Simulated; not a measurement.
# Quasiparticle gap of Y2CF2 (MXene monolayer)

How far does one-shot GW move the PBE gap of Y2CF2 (MXene monolayer)?

Calculated with an electronic-structure code; PBE, then G0W0 on it, plane waves, PAW.

## Step 1: The structure

The cell holds 5 atoms: 1 C, 2 Y and 2 F. Cell: a = 3.560 Å, b = 3.560 Å, c = 36.200 Å, α = 90.0°, β = 90.0°, γ = 120.0°. It derives from C1F2Y2. Vacuum lies along c.

The start is a generated structure, not a measured one. The default PAW set here is soft_2. Its files were made with PBE. The Coulomb interaction is cut off across the vacuum.

## Step 2: Relaxing the structure

The structure is relaxed first.

This step: DFT, PBE-D3(BJ), plane waves, PAW.

File input.yaml:

```yaml
crystal:
  lattice:
    - [3.56, 0.0, 0.0]
    - [-1.78, 3.0830504375, 0.0]
    - [0.0, 0.0, 36.2]
  atoms:
    - { symbol: C, position: [0.0, 0.0, 0.5] }
    - { symbol: "Y", position: [0.3333333333, 0.6666666667, 0.5359116022] }
    - { symbol: "Y", position: [0.6666666667, 0.3333333333, 0.4640883978] }
    - { symbol: F, position: [0.6666666667, 0.3333333333, 0.5621546961] }
    - { symbol: F, position: [0.3333333333, 0.6666666667, 0.4378453039] }
  periodic: [true, true, false]
kpoints:
  mp_grid: { grid: [9, 9, 1] }
hamiltonian:
  xc: pbe
  dispersion: d3bj
scf:
  occupations: { method: fermi_dirac, width: 0.02 }
relax:
  f_tol: 0.01
  max_steps: 100
  cell: {}
```

Started as:

```bash
$ dft run input.yaml --threads 4 --pin off --max-ram 17510MiB --backend cpu --events-out ev --progress --plain --runs-dir out
```

Numbers of over 12 decimals in the logs are rounded to 6 here.

Log:

```text
Engine: dft, aarch64-unknown-linux-gnu
Pseudopotentials: kind: paw
Pseudopotential: C, paw, valence charge 4, recommended cutoff 420 eV (normal), C.paw
Pseudopotential: Y, paw, valence charge 11, recommended cutoff 420 eV (normal), Y.paw
Pseudopotential: F, paw, valence charge 7, recommended cutoff 420 eV (normal), F.paw
Functional definition: PBE
  parameter kappa = 0.804
  parameter beta = 0.066725
  exchange = pbe_x(kappa = kappa, mu = beta*pi^2/3)
  correlation = pbe_c(beta = beta)
Crystal: 5 atoms, lattice volume = 397.319 Å³
Basis set: ecut = 420 eV, 7663 PW (Γ), exchange–correlation on 48×48×486 points (8 copies of the dense FFT grid, shifted against one another)
Bands: 25, of which v1, the nominal top of the filled ones, is band 20 counted from 1 (19 counted from 0)
Symmetry: 12 space group operations
Space group: P-3m1 (ITA 164), of the structure as read, at distance tolerance 7.4e-5 Å
k-points: 12 of 81
Non-local potential: C, projectors of the file, l = 0: 2, l = 1: 2, l = 2: 1
Non-local potential: Y, projectors of the file, l = 0: 3, l = 1: 2, l = 2: 2, l = 3: 1
Non-local potential: F, projectors of the file, l = 0: 2, l = 1: 2, l = 2: 1
PAW form: soft (Blöchl's): semilocal exchange-correlation on the pseudo side does not see the compensation charge
PAW one-centre angular grid: C, 110 points (default); XC on 64 Gauss nodes
PAW one-centre angular grid: Y, 590 points (default); XC on 64 Gauss nodes
PAW one-centre angular grid: F, 110 points (default); XC on 64 Gauss nodes
Initial density: superposition of atomic densities (neutral atoms: chi_scale 0, normalization atom), corrected by the library's trained network
Initial wavefunctions: pseudopotential atomic-orbital guess
Functional: x = pbe(κ = 0.804, μ = 0.219515), c = pbe(β = 0.066725)
SCF iter   1: F=—  HF=-9571.752568 eV  |F-HF|=—  |Δ(HF+E_count)|=         —  Δρ=2.28e-3  dr2=1.94e-2  ethr=1.77e-3  ⟨swp⟩=11.0  Hψ=2113  notcnv=0
preconditioner: auto → Resta (q_TF=auto, 1.861 Å⁻¹)  ε∞=1.5  [insulator: Δε(μ)=1.453 eV  Ē_g=14.576 eV  σ=0.020 eV  W_gap=1.00  n_scr=20 (ndim 8)  ℏωp=10.5 eV  f_vac=0.796  D(μ)=0.00/eV (n_scr^D=0)  ε∞_Penn≈1.5  vacuum switching on, ρ_ref=1.5e-2 e/Å³]
SCF iter   2: F=—  HF=-9571.751452 eV  |F-HF|=—  |Δ(HF+E_count)|=   1.12e-3  Δρ=1.16e-3  dr2=5.07e-3  ethr=4.86e-5  ⟨swp⟩=5.2  Hψ=839  notcnv=0  defer=12
SCF iter   3: F=—  HF=-9571.751350 eV  |F-HF|=—  |Δ(HF+E_count)|=   1.02e-4  Δρ=5.91e-4  dr2=1.52e-3  ethr=1.27e-5  ⟨swp⟩=2.3  Hψ=478  notcnv=0  defer=12
SCF iter   4: F=—  HF=-9571.751217 eV  |F-HF|=—  |Δ(HF+E_count)|=   1.33e-4  Δρ=1.80e-4  dr2=1.16e-4  ethr=3.80e-6  ⟨swp⟩=2.9  Hψ=524  notcnv=0  defer=12
SCF iter   5: F=—  HF=-9571.751231 eV  |F-HF|=—  |Δ(HF+E_count)|=   1.44e-5  Δρ=7.34e-5  dr2=1.61e-5  ethr=2.90e-7  ⟨swp⟩=3.1  Hψ=634  notcnv=0  defer=12
SCF iter   6: F=—  HF=-9571.751304 eV  |F-HF|=—  |Δ(HF+E_count)|=   7.24e-5  Δρ=1.72e-5  dr2=8.03e-7  ethr=4.02e-8  ⟨swp⟩=3.4  Hψ=679  notcnv=0  defer=12
SCF iter   7: F=-9571.751307 eV  HF=-9571.751307 eV  |F-HF|=2.43e-8  |Δ(HF+E_count)|=   3.44e-6  Δρ=4.87e-6  dr2=5.11e-8  ethr=2.50e-10  ⟨swp⟩=5.2  Hψ=1712  notcnv=0
SCF 1 converged in 7 iterations: F = -9571.751307 eV  dr2 = 5.11e-8
  greatest PAW one-centre occupation: 0.993 electrons in one spin orbital (limit 2), on the Y atom at site 2 (counted from 0), in its partial waves of l = 0
relax step   1: F+E_penalty+E_count = -9571.75130700 eV  Δ(F+E_penalty+E_count) = +0.000e0 eV  max|allowed force component| = 1.559e0 eV/Å  Δτ_max = 0.0000 Å  P = +5.578 N/m  Ω = 397.319 Å³  fix = [c, alpha, beta]  reactions: c +0.000 N/m  (7 SCF iters, dr2 threshold 1.00e-7 eV, accepted)
[...]
relax step   2: F+E_penalty+E_count = -9572.13321178 eV  Δ(F+E_penalty+E_count) = -3.819e-1 eV  max|allowed force component| = 7.061e-1 eV/Å  Δτ_max = 0.1946 Å  P = +0.455 N/m  Ω = 400.453 Å³  energy of the carried Pulay correction = -1.337e-3 eV  fix = [c, alpha, beta]  reactions: c +0.000 N/m  (8 SCF iters, dr2 threshold 5.00e-7 eV, accepted)
[...]
relax step   3: F+E_penalty+E_count = -9572.16036048 eV  Δ(F+E_penalty+E_count) = -2.715e-2 eV  max|allowed force component| = 8.834e-1 eV/Å  Δτ_max = 0.1321 Å  P = -0.985 N/m  Ω = 398.582 Å³  energy of the carried Pulay correction = -5.401e-4 eV  fix = [c, alpha, beta]  reactions: c -0.000 N/m  (7 SCF iters, dr2 threshold 5.00e-7 eV, accepted)
[...]
relax step   4: F+E_penalty+E_count = -9572.20076922 eV  Δ(F+E_penalty+E_count) = -4.041e-2 eV  max|allowed force component| = 6.400e-2 eV/Å  Δτ_max = 0.0330 Å  P = +0.101 N/m  Ω = 395.197 Å³  energy of the carried Pulay correction = +9.108e-4 eV  fix = [c, alpha, beta]  reactions: c +0.000 N/m  (7 SCF iters, dr2 threshold 5.00e-7 eV, accepted)
[...]
relax step   5: F+E_penalty+E_count = -9572.20045922 eV  Δ(F+E_penalty+E_count) = +3.100e-4 eV  max|allowed force component| = 2.149e-2 eV/Å  Δτ_max = 0.0092 Å  P = -0.200 N/m  Ω = 396.771 Å³  energy of the carried Pulay correction = +2.349e-4 eV  fix = [c, alpha, beta]  reactions: c -0.000 N/m  (6 SCF iters, dr2 threshold 2.56e-7 eV, accepted)
[...]
relax step   6: F+E_penalty+E_count = -9572.20087745 eV  Δ(F+E_penalty+E_count) = -4.182e-4 eV  max|allowed force component| = 7.375e-3 eV/Å  Δτ_max = 0.0011 Å  P = -0.030 N/m  Ω = 396.113 Å³  energy of the carried Pulay correction = +5.172e-4 eV  fix = [c, alpha, beta]  reactions: c -0.000 N/m  (5 SCF iters, dr2 threshold 4.74e-8 eV, accepted)
[...]
relax step   7: F+E_penalty+E_count = -9572.20039745 eV  Δ(F+E_penalty+E_count) = +4.800e-4 eV  max|allowed force component| = 7.426e-3 eV/Å  Δτ_max = 0.0000 Å  P = -0.036 N/m  Ω = 396.113 Å³  fix = [c, alpha, beta]  reactions: c -0.000 N/m  stress off target by 3.63e-2 N/m on what of the cell is left free  SCF on the basis re-selected at this cell (its energy is not comparable with the rows above)  (6 SCF iters)
basis re-selected at this cell: Δ(F+E_penalty+E_count) = +4.800e-4 eV, ΔP = -0.006 N/m vs the last step (what re-selecting the basis moved, of the pressure what is left beyond the Pulay correction that the steps carried, after the strain that the cell walked since its last selection, with what the two solves' SCF thresholds leave and, on support functions, any second-order correction that the steps lacked; it is no m [...]
SCF converged after 6 iterations
Free energy (F): -9572.200397 eV
Harris-Foulkes:  -9572.200397 eV  (|F-HF|=2.36e-11)
Internal energy: -9572.200397 eV  (E = F + TS)
E sigma→0 (E₀):  -9572.200397 eV
Fermi energy:    -3.717388 eV
--- Per-component energies (eV) ---
  E_band       = -781.628909
  E_kinetic    = 1114.375392
  E_local      = -93530.082083  (includes V_loc(G=0)·N_el)
  E_nonlocal   = 272.408144
  E_hartree    = 46136.289115
  E_xc         = -557.734144
  E_vxc        = -666.683598  (∫ρ·V_xc dr)
  E_paw        = -6150.187345  (= ΣΔE_a)
  E_vpaw       = -244.229102  (= ΣTr[D̂ρ^β])
  E_aug_tail   = 0.004139  (compensation charges beyond the density's cutoff)
  E_ewald      = 43143.488281
  E_disp       = -0.761897  (pairwise vdW)
  E_smearing   = -0.000000  (= −TS)
  E_closure    = -0.000000  (closes the sum)
  Σ components = -9572.200397   (vs F -9572.200397, Δ=0.00e0)
--- Forces (eV/Å), atoms counted from 1 ---
  atom   1  C      0.00000000    -0.00000000     0.00000000
  atom   2  Y      0.00000000    -0.00000000    -0.00742629
  atom   3  Y      0.00000000     0.00000000     0.00742629
  atom   4  F     -0.00000000    -0.00000000    -0.00113529
  atom   5  F     -0.00000000     0.00000000     0.00113529
  max |Σ_I F_I| component: 1.73e-18 eV/Å
--- 2D stress c σ (N/m, compression-positive) ---
       -0.036295       0.000000      -0.000000
        0.000000      -0.036295       0.000000
       -0.000000       0.000000      -0.000000
  P = ½ c Tr σ = -0.0363 N/m
--- Relaxed structure (6 steps of the walk, 6 accepted, 1 SCFs on fresh bases) ---
  F+E_penalty+E_count = -9572.20039745 eV   max|allowed force component| = 7.426e-3 eV/Å   (the final SCF, on the basis selected at the relaxed cell)
  cell:  # Å, volume = 396.1126 Å³
    - [3.554592, 0, 0]
    - [-1.777296, 3.078367, 0]
    - [0, 0, 36.2]
  atoms:
    - { symbol: C, position: [0, 0, 0.5] }
    - { symbol: Y, position: [0.333333, 0.666667, 0.537878] }
    - { symbol: Y, position: [0.666667, 0.333333, 0.462122] }
    - { symbol: F, position: [0.666667, 0.333333, 0.570358] }
    - { symbol: F, position: [0.333333, 0.666667, 0.429642] }
```

Wall time 15 s (4 threads of Arm Neoverse V1, shared host); peak memory 0.7 GiB.

Relaxation path:

```tsv
step	energy less that of the first step (eV)	largest force component (eV/Å)	volume (Å³)
1	0.0000	1.5595	397.32
2	-0.3819	0.7061	400.45
3	-0.4091	0.8834	398.58
4	-0.4495	0.0640	395.20
5	-0.4492	0.0215	396.77
6	-0.4496	0.0074	396.11
7*	-0.4491	0.0074	396.11
```

Relaxation steps marked * repeat the geometry before them on a plane-wave basis chosen anew for their cell, so energy and pressure can jump there.

The run keeps the 12 symmetry operations that it works with, so distortions that break them were not tested.

```tsv
cell as run	before	after	change
a (Å)	3.560	3.555	-0.2 %
b (Å)	3.560	3.555	-0.2 %
```

The atoms that moved most (Å, along periodic axes as changes of fractional coordinates times the final cell, across vacuum about the mean position):

```tsv
atom	dx	dy	dz	length
F4	0.000	0.000	0.297	0.297
F5	0.000	0.000	-0.297	0.297
Y3	0.000	0.000	-0.071	0.071
Y2	0.000	0.000	0.071	0.071
```

The relaxed structure:

```xyz
5
Lattice="3.5546 0.0000 0.0000 -1.7773 3.0784 0.0000 0.0000 0.0000 36.2000" Properties=species:S:1:pos:R:3
C     0.0000    0.0000   18.1000
Y     0.0000    2.0522   19.4712
Y     1.7773    1.0261   16.7288
F     1.7773    1.0261   20.6470
F     0.0000    2.0522   15.5530
```

## Step 3: The PBE band structure

Levels along a band path and on the mesh show where this functional puts the band edges.

This step: DFT, PBE, plane waves, PAW.

The cell differs from the one that the last finished run ended in (c 36.200 → 33.400 Å).

File input.yaml:

```yaml
crystal:
  lattice:
    - [3.5545917742, 0.0, 0.0]
    - [-1.7772958871, 3.0783667766, 0.0]
    - [0.0, 0.0, 33.4]
  atoms:
    - { symbol: C, position: [0.0, 0.0, 0.5] }
    - { symbol: "Y", position: [0.3333333333, 0.6666666667, 0.5410538645] }
    - { symbol: "Y", position: [0.6666666667, 0.3333333333, 0.4589461355] }
    - { symbol: F, position: [0.6666666667, 0.3333333333, 0.5762566794] }
    - { symbol: F, position: [0.3333333333, 0.6666666667, 0.4237433206] }
  periodic: [true, true, false]
kpoints:
  mp_grid: { grid: [6, 6, 1] }
  band_path:
    path:
      - [0, 0, 0]
      - [0.5, 0, 0]
      - [0.3333333333333, 0.3333333333333, 0]
      - [0, 0, 0]
    npoints: 10
hamiltonian:
  xc: pbe
scf:
  occupations: { method: fermi_dirac, width: 0.02 }
  n_extra_bands: 5
output:
  eigenvalues: true
  forces: true
  stress: true
  write_density: true
  write_potential: true
  elf: true
  volumetric_format: npy
```

Log:

```text
[...]
Crystal: 5 atoms, lattice volume = 365.474 Å³
Basis set: ecut = 420 eV, 7053 PW (Γ), exchange–correlation on 48×48×450 points (8 copies of the dense FFT grid, shifted against one another)
Bands: 25, of which v1, the nominal top of the filled ones, is band 20 counted from 1 (19 counted from 0)
Symmetry: 12 space group operations
[...]
k-points: 7 of 36
[...]
SCF iter   1: F=—  HF=-9571.437868 eV  |F-HF|=—  |Δ(HF+E_count)|=         —  Δρ=2.20e-3  dr2=1.70e-2  ethr=1.77e-3  ⟨swp⟩=10.3  Hψ=1192  notcnv=0
[...]
SCF iter   8: F=-9571.433520 eV  HF=-9571.433520 eV  |F-HF|=2.36e-8  |Δ(HF+E_count)|=   6.82e-8  Δρ=3.53e-6  dr2=3.74e-8  ethr=2.50e-10  ⟨swp⟩=22.0  Hψ=1871  notcnv=0
SCF 1 converged in 8 iterations: F = -9571.433520 eV  dr2 = 3.74e-8
[...]
NSCF: frozen V_eff on 31 k-points
WARN: The output density's exchange-correlation potential varies sharply where the density is thin. Do not read a vacuum level from v_tot or v_xc, or from such a field of the output density. On a cell that repeats whose density bears no net charge and no dipole along the vacuum's axis use v_es (v_loc + v_h of the components); under efield.dipole_correction with no amplitude use v_es + v_field, which holds any externa [...]
SCF converged after 8 iterations
Free energy (F): -9571.433520 eV
[...]
Internal energy: -9571.433520 eV  (E = F + TS)
E sigma→0 (E₀):  -9571.433520 eV
Fermi energy:    -3.726457 eV
[...]
--- Forces (eV/Å), atoms counted from 1 ---
  atom   1  C      0.00000000    -0.00000000     0.00000000
  atom   2  Y      0.00000000    -0.00000000     0.03271082
  atom   3  Y      0.00000000     0.00000000    -0.03271082
  atom   4  F     -0.00000000    -0.00000000     0.02861566
  atom   5  F     -0.00000000     0.00000000    -0.02861566
  max |Σ_I F_I| component: 9.25e-18 eV/Å
--- 2D stress c σ (N/m, compression-positive) ---
        1.191875       0.000000       0.000000
       -0.000000       1.191875       0.000000
        0.000000       0.000000       0.000000
  P = ½ c Tr σ = 1.1919 N/m
--- Band table (eV; the first three rows and the last of 7) ---
  k-point 0: bands = [... 16 lower, -9.8753, -5.7819, -4.2782, -4.2782, -1.4489 (-1.4489°), -1.2826, -1.1060, -1.1060, ... 1 higher]
  k-point 1: bands = [... 16 lower, -9.7822, -5.4891, -4.9437, -4.3607, -1.8944, -1.1502 (-1.1502°), -0.8653, -0.6843, ... 1 higher]
  k-point 2: bands = [... 16 lower, -9.8803, -5.6837, -5.0486, -4.4366, -2.8112, -0.4437, 0.1353 (0.1354°), 0.2582, ... 1 higher]
  k-point 6: bands = [... 16 lower, -9.8062, -5.5146, -5.5146, -4.9005, -1.2727, -0.2888, -0.2888, 0.3844, ... 1 higher]
  ° read free of the cell's end (the report's vacuum.weakly_bound_levels)
```

Run time: 3.4 s. Hardware: 4 threads; peak memory 0.65 GiB; 13 s of CPU time.

Numbers from this step:

| Quantity | Value |
| --- | --- |
| filled bands | 20 |
| gap | 1.111 eV |
| valence top at | Γ |
| conduction bottom at | M |
| least direct gap | 1.277 eV |
| cell height | 33.4 Å |
| thickness between outer atoms | 5.094 Å |
| ionisation potential (top face) | 4.278 eV |
| electron affinity (top face) | 3.168 eV |

Over mesh and path the gap is 1.111 eV, from k = Γ to k = (0.500, 0.000, 0.000). The least direct gap found is 1.277 eV, at k = (0.500, 0.000, 0.000). The program's warnings for this run: xc potential rough in thin density.

Electronic bands along the path, in eV, zero at the top of the highest nominally filled band:

```tsv
point	band 17	band 18	band 19	band 20	band 21	band 22	band 23	band 24
Γ	-5.60	-1.50	0.00	0.00	2.83	3.00	3.17	3.17
halfway	-5.56	-1.15	-0.92	-0.13	1.88	3.42	3.86	3.99
M	-5.53	-1.59	-0.63	-0.17	1.11	4.33	4.89	5.08
halfway	-5.52	-1.50	-0.73	-0.62	1.99	4.23	4.50	4.82
K	-5.53	-1.24	-1.24	-0.62	3.01	3.99	3.99	4.66
halfway	-5.57	-1.14	-0.89	-0.45	2.64	2.65	3.94	4.10
Γ	-5.60	-1.50	0.00	0.00	2.83	3.00	3.17	3.17
```

Valence density in the ca plane at fractional y = 0.333, with atoms of Y and F within 0.2 Å of it. It is the smooth field of the valence electrons, not physical close to the nuclei.

Values in units of 1e0 e/Å³, 5 rows by 16 columns, each cell a mean:
```
0.0 0.0 0.0 0.0 0.0 0.0 0.4 1.6 0.3 0.1 0.3 1.3 0.1 0.0 0.0 0.0
0.0 0.0 0.0 0.0 0.0 0.0 1.1 3.5 0.7 0.1 1.2 7.5 0.2 0.0 0.0 0.0
0.0 0.0 0.0 0.0 0.0 0.0 0.5 1.8 0.3 0.1 0.4 1.5 0.1 0.0 0.0 0.0
0.0 0.0 0.0 0.0 0.0 0.1 0.2 0.2 0.3 0.3 0.2 0.1 0.0 0.0 0.0 0.0
0.0 0.0 0.0 0.0 0.0 0.1 0.2 0.2 0.3 0.3 0.3 0.1 0.0 0.0 0.0 0.0
```
Columns run along c (16.0 Å, from fractional 0.24 to 0.72 of the cell), rows up along a (3.6 Å). Atoms in or near the plane, at fractional coordinates: Y at (0.46, 0.67), F at (0.58, 0.67).

Electrostatic potential energy in the ca plane at fractional y = 0.333, with atoms of Y and F within 0.2 Å of it. With pseudopotentials it is smooth inside the atoms' cores, unlike the true potential.

Ten even steps from '0' (-48 eV) to '9' (0 eV), each cell a mean:
```
99999999999999999999986445899988889999999999
99999999999999999999872000489999973379999999
99999999999999999999850000279999930039999999
99999999999999999999861000379999950059999999
99999999999999999999874112689998887799999999
99999999999999999999988767899988889999999999
99999999999999999999999889999877778999999999
99999999999999999999999999999876678999999999
99999999999999999999998888999987788999999999
```
Columns run along c (16.0 Å, from fractional 0.20 to 0.68 of the cell; values clipped at the 3rd and 97th percentile), rows up along a (3.6 Å). Atoms in or near the plane, at fractional coordinates: Y at (0.46, 0.67), F at (0.58, 0.67).

(Continued in part 2 of 2.)

[Paths, hosts, dates, memory and timing lines, banners, echoed tables and standing remarks are left out of the program output.]

[Logs are printed without paths, hosts, clocks, repeated set-up lines and the standing remarks that a program may print on its own settings, such as how far it seeks lower states.]

[Runs of the session that timed out or met a known fault of the program may be left out.]

[Cells called generated may have been cut or substituted from an entry of the Crystallography Open Database or the Materials Project.]

[Hosts, paths, dates, database ids (printed as entryN), source tags and the programs' standing remarks are cut or masked in the printed files.]
